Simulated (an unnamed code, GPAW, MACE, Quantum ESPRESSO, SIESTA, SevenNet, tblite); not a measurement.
# Random packing of 32SiO2-39SiC-29C (mol %) (83 atoms): one structure in several programs

How near do other programs and methods come to a plane-wave reference for random packing of 32SiO2-39SiC-29C (mol %) (83 atoms)? A plane-wave run serves as the reference.

Main program and level: Quantum ESPRESSO 7.5; Kohn-Sham DFT, PBE, SSSP efficiency 1.3.0 pseudopotentials, plane waves.

### Step 1. The starting structure

The cell holds 83 atoms: 29 Si, 26 O and 28 C. Cell: a = 9.666 Å, b = 9.666 Å, c = 9.666 Å, α = 90.0°, β = 90.0°, γ = 90.0°. 83 atoms (29 Si, 26 O, 28 C) packed at random in a cube at 2.88 g/cm³ and pushed apart as soft spheres, cations and anions kept from their own kind; a start for melting by ab initio MD, not an equilibrated structure. Then every atom was moved at random, 0.02 Å r.m.s. a Cartesian component.

### Step 2. The reference run

Contents of pw.in:

```
&control
  calculation = 'scf'
  pseudo_dir = './pseudo'
  outdir = './tmp'
  disk_io = 'none'
  tprnfor = .true.
  tstress = .true.
/
&system
  ibrav = 0
  nat = 83
  ntyp = 3
  ecutwfc = 60
  ecutrho = 480
  nosym = .true.
  occupations = 'smearing'
  smearing = 'fd'
  degauss = 0.003675
/
&electrons
  conv_thr = 4.1e-07
  electron_maxstep = 100
  mixing_beta = 0.2
  mixing_mode = 'local-TF'
  diagonalization = 'david'
/
ATOMIC_SPECIES
Si 28.085 Si.upf
O 15.999 O.upf
C 12.011 C.upf
CELL_PARAMETERS angstrom
9.66570 0.00000 0.00000
0.00000 9.66570 0.00000
0.00000 0.00000 9.66570
ATOMIC_POSITIONS crystal
Si 0.69875 0.55380 0.88308
Si 0.07019 0.51098 0.22069
Si 0.45957 0.92920 0.43847
Si 0.89560 0.55851 0.70940
Si 0.95116 0.95799 0.63333
Si 0.85979 0.56916 0.08866
Si 0.43871 0.48805 0.78093
Si 0.96830 0.77154 0.20298
Si 0.80821 0.16574 0.68715
Si 0.61901 0.72925 0.67448
Si 0.64670 0.95650 0.26681
Si 0.97334 0.31268 0.56702
[... 67 atom lines left out ...]
C 0.67955 0.71581 0.11239
C 0.18074 0.02457 0.08271
C 0.57197 0.18012 0.66963
C 0.54464 0.45976 0.03578
K_POINTS gamma
```

Started as:

```console
$ OMP_NUM_THREADS=1 mpirun -np 4 pw.x -in pw.in > output.txt
```

The log of the run:

```text
Program PWSCF
     gamma-point specific algorithms are used
     one sub-group per band group will be used
     scalapack distributed-memory algorithm (size of sub-group:  2*  2 procs)
     Parallelization info
     sticks:   dense  smooth     PW     G-vecs:    dense   smooth      PW
     Min        3186    1592    398               270486    95672   11982
     Max        3187    1593    400               270493    95675   11987
     Sum       12745    6369   1597              1081951   382691   47937
     bravais-lattice index     =            0
     lattice parameter (alat)  =      18.2655  a.u.
     unit-cell volume          =    6093.9170 (a.u.)^3
     number of atoms/cell      =           83
     number of atomic types    =            3
     number of electrons       =       384.00
[... lines left out ...]
     scf convergence threshold =      4.1E-07
[... lines left out ...]
     number of k points=     1  Fermi-Dirac smearing, width (Ry)=  0.0037
[... lines left out ...]
     total energy              =   -1918.50696962 Ry
[... lines left out ...]
     total energy              =   -1917.36011420 Ry
[... lines left out ...]
     total energy              =   -1917.99719156 Ry
[... lines left out ...]
     total energy              =   -1918.02744742 Ry
[... lines left out ...]
     total energy              =   -1918.02744759 Ry
[... lines left out ...]
   -14.3793 -14.1020 -13.9813 -13.6286 -13.5839 -13.2247 -12.9444 -12.9076
   -12.7300 -12.0454 -11.6900 -11.5959 -11.4333 -11.4101 -11.1657 -10.9964
[...]
9.5593   9.5937   9.7183   9.7908   9.8331   9.9307   9.9952  10.0317
    10.0441  10.1245  10.2652  10.2758  10.3492  10.4267  10.4598  10.5167
    10.5946  10.6861  10.7396  10.7711  10.8771  10.9384
     the Fermi energy is     8.6403 ev
!    total energy              =   -1918.02744757 Ry
     estimated scf accuracy    <       0.00000036 Ry
     smearing contrib. (-TS)   =      -0.02120175 Ry
     internal energy E=F+TS    =   -1918.00624582 Ry
     The total energy is F=E-TS. E is the sum of the following terms:
     one-electron contribution =    -393.75926977 Ry
     hartree contribution      =     433.66403438 Ry
     xc contribution           =    -492.43090089 Ry
     ewald contribution        =   -1044.15225448 Ry
     one-center paw contrib.   =    -421.32785506 Ry
     convergence has been achieved in  16 iterations
     Forces acting on atoms (cartesian axes, Ry/au):
     atom    1 type  1   force =    -0.02096112   -0.01264697   -0.01715560
     atom    2 type  1   force =     0.04891402   -0.08583672    0.02551139
     atom    3 type  1   force =     0.02460374   -0.06939339    0.01944529
[...]
atom   82 type  3   force =    -0.01159812    0.00166871    0.03447746
     atom   83 type  3   force =     0.00507709    0.00495422    0.01683844
     Total force =     0.923274     Total SCF correction =     0.001170
     Computing stress (Cartesian axis) and pressure
          total   stress  (Ry/bohr**3)                   (kbar)     P=       65.11
   0.00035312   0.00007152   0.00002337           51.95       10.52        3.44
   0.00007152   0.00048266   0.00004535           10.52       71.00        6.67
   0.00002337   0.00004535   0.00049202            3.44        6.67       72.38
     Message from routine punch:
     Nothing written, as per user request (disk_io='none')
```

Elapsed: 2.2 min, on 4 MPI ranks of Arm Neoverse V1, shared host; peak memory 3.1 GiB; 8.8 min of CPU time.

Banners, paths, timers and routine set-up lines are dropped from the logs unmarked, and long logs keep their key lines alone; longer cuts are marked.

Numbers from this run:

| Item | Value |
| --- | --- |
| r.m.s. force component | 1.504 eV/Å |
| longest force | 6.372 eV/Å |
| pressure | 6.511 GPa |

### Step 3. Structure statistics

Pair distribution functions g(r), in bins of 0.2 Å:

```csv
r (Å),total,Si-Si,Si-C,Si-O,C-C,C-O,O-O
1.30,0.23,0.00,0.00,0.00,0.00,1.06,0.00
1.50,0.48,0.00,0.00,0.00,0.00,2.25,0.00
1.70,1.01,0.00,0.00,2.63,0.00,2.05,0.00
1.90,0.55,0.00,0.00,0.81,0.23,1.65,0.00
2.10,0.90,0.00,0.37,2.06,1.67,0.80,0.00
2.30,1.58,0.00,2.84,1.10,2.65,1.05,1.42
2.50,1.50,4.67,1.35,1.06,1.02,0.70,1.19
2.70,0.89,0.92,0.97,0.99,0.51,0.80,1.03
2.90,0.95,1.12,1.14,0.70,0.89,0.93,1.00
3.10,0.97,1.06,0.95,0.95,1.13,0.78,1.21
3.30,0.86,0.71,0.89,0.79,0.69,1.08,0.88
3.50,0.95,1.25,0.80,0.93,0.91,0.84,1.21
3.70,1.00,0.88,0.81,0.95,1.33,1.03,1.24
3.90,0.98,0.78,0.70,1.12,0.92,1.08,1.41
4.10,1.07,1.16,1.06,0.84,1.42,1.32,0.62
4.30,1.09,0.69,1.40,0.95,1.18,1.18,0.91
4.50,1.06,1.17,0.99,1.20,0.77,0.96,1.32
4.70,0.99,0.89,1.12,0.97,0.79,1.07,0.86
```

### Step 4. What was run beside it

The programs:
- GPAW 26.7.0: PAW with atomic orbitals (LCAO), plane waves or a real-space grid of spacing h.
- MACE: machine-learned potential, published weights.
- SIESTA 5.4.2: numerical atomic orbitals, whose automatically made sets are far from complete, with PseudoDojo norm-conserving potentials that we converted to its format (checked against plane waves on the same files for H, C, O, Si, Ge and Ca alone); labels give functional, basis size, energy shift and mesh cutoff.
- SevenNet: machine-learned potential, published weights.
- tblite 0.8.0: extended tight binding, driven from Python.

All use the same cell and atoms; the electronic-structure runs use the same k-mesh, and an electronic temperature of 580 K (0.05 eV) where levels are smeared.

Differences are against the plane-wave reference, forces as r.m.s. over components; share is that over the reference's r.m.s. force, slope the least-squares factor from reference forces to these. Total energies of different programs have different zeros and aren't compared.

```csv
run,"Δ force, r.m.s. (meV/Å)",share (%),slope,Δ pressure (GPa),cores,CPU time,memory (GiB)
reference,-,-,-,-,4,8.8 min,3.1
"GPAW PBE, LCAO dzp, h 0.18 Å",261,17.4,1.020,-,-,-,-
"GPAW PBE, LCAO szp(dzp), h 0.18 Å (coarse)",561,37.3,0.944,-,-,-,-
"GPAW PBE, grid h 0.18 Å",64.9,4.32,1.012,-,-,-,-
"GPAW revPBE, LCAO dzp, h 0.18 Å",291,19.3,1.025,-,-,-,-
MACE MP-0b2 small potential,1175,78.1,0.933,0.471,-,-,-
MACE MP-0b3 medium potential,1269,84.3,0.885,-12.3,-,-,-
"SIESTA PBE, DZ, shift 0.01 Ry, mesh 500 Ry (coarse)",885,58.8,1.059,14.0,-,-,-
"SIESTA PBE, DZP, shift 0.01 Ry, mesh 100 Ry (coarse)",187,12.4,1.018,2.50,-,-,-
"SIESTA PBE, DZP, shift 0.01 Ry, mesh 500 Ry",185,12.3,1.017,2.46,-,-,-
"SIESTA PBE, SZP, shift 0.01 Ry, mesh 500 Ry (coarse)",631,41.9,0.946,7.97,-,-,-
SevenNet 0 potential,862,57.3,0.882,-5.69,-,-,-
tblite GFN1-xTB,840,55.8,1.046,-6.80,-,-,-
tblite GFN2-xTB,1018,67.6,0.885,-13.1,-,-,-
```

Rows marked coarse were listed beforehand as settings not expected to be converged; some can still land near the reference.

CPU time is summed over cores on a shared host, where runs went side by side, so it is rough. Memory under MPI is the largest rank's times the ranks.

Mean charges by element (e), by run and scheme:

```csv
run,scheme,Si,O,C
"SIESTA PBE, DZP, shift 0.01 Ry, mesh 500 Ry",Hirshfeld,+0.09,-0.07,-0.02
tblite GFN1-xTB,Mulliken,+0.16,-0.33,+0.14
tblite GFN2-xTB,Mulliken,+0.38,-0.35,-0.08
```

Within one program, basis, potentials and functional, energies share a zero. Each run against its twin at the usual cutoff or grid and solver:

```csv
run,twin,Δ energy (meV/atom),"Δ force, r.m.s. (meV/Å)"
"SIESTA PBE, DZP, shift 0.01 Ry, mesh 100 Ry","DZP, shift 0.01 Ry, mesh 500 Ry",2.10,18.4
```

### Step 5. Results

| Item | Value |
| --- | --- |
| reference r.m.s. force component | 1.50 eV/Å |
| nearest in forces | GPAW PBE, grid h 0.18 Å, 4.3 % |
| farthest in forces | MACE MP-0b3 medium potential, 84 % |

PBE on plane waves or a grid with other potentials, cutoffs or grids, coarse settings apart, differs from the reference by 4.3 % (GPAW PBE, grid h 0.18 Å) of the r.m.s. force; this holds the reference's own error, so differences of a few per cent don't tell which side is nearer the exact PBE result. The PBE runs in local orbitals, coarse settings apart, differ by 12 % (SIESTA PBE, DZP, shift 0.01 Ry, mesh 500 Ry) to 17 % (GPAW PBE, LCAO dzp, h 0.18 Å); basis, grid and potentials can all enter. Tight binding differs by 56 % (tblite GFN1-xTB) to 68 % (tblite GFN2-xTB); it is another model, with fitted parameters of its own, and the xTB methods hold dispersion. Machine-learned potentials differ by 57 % (SevenNet 0 potential) to 84 % (MACE MP-0b3 medium potential); they were trained on other programs' data. The reference samples few k-points for this cell, and its sampling error, which other DFT runs on the same mesh share, can be part of so large a difference. Rows with another functional or a dispersion term differ by 19 % (GPAW revPBE, LCAO dzp, h 0.18 Å), which mixes the change of model with differences of basis and potentials. tblite GFN2-xTB needed 83 SCF steps. Runs with settings chosen to be coarse differ by 12 % (SIESTA PBE, DZP, shift 0.01 Ry, mesh 100 Ry) to 59 % (SIESTA PBE, DZ, shift 0.01 Ry, mesh 500 Ry), their programs' other errors included. SIESTA PBE, DZP, shift 0.01 Ry, mesh 100 Ry: its pressure misses by +2.5 GPa. In pressure, SIESTA PBE, DZ, shift 0.01 Ry, mesh 500 Ry misses by +14.0 GPa, at the same functional. Charges hang on model, scheme and program or settings: among these rows the mean for Si runs from +0.09 to +0.38 e. In the reference: levels near the Fermi energy are neither full nor empty under the smearing, so no gap is quoted. Periodic xTB results under one method name differ between programs and library versions. The reference's pressure holds the uncorrected Pulay stress of its 60 Ry basis, so small pressure differences, and their order, may be the reference's own error. Machine-learned potentials mimic data converged in k, so the reference's own k-point error enters their differences. The reference's pressure of 6.5 GPa belongs to a cell and atoms that aren't relaxed at this level. The electronic-structure runs sample only Γ, in a cell whose shortest periodic width is 10 Å, which is coarse for a cell with partly filled levels.

[Also dropped from logs without a mark: logging warnings of Python, and SIESTA's first energy breakdown and zero terms.]

[Logs are printed without paths, hosts, clocks, repeated set-up lines and the standing remarks that a program may print on its own settings, such as how far it seeks lower states.]

[Hosts, paths, dates, database ids (printed as entryN), source tags and the programs' standing remarks are cut or masked in the printed files.]
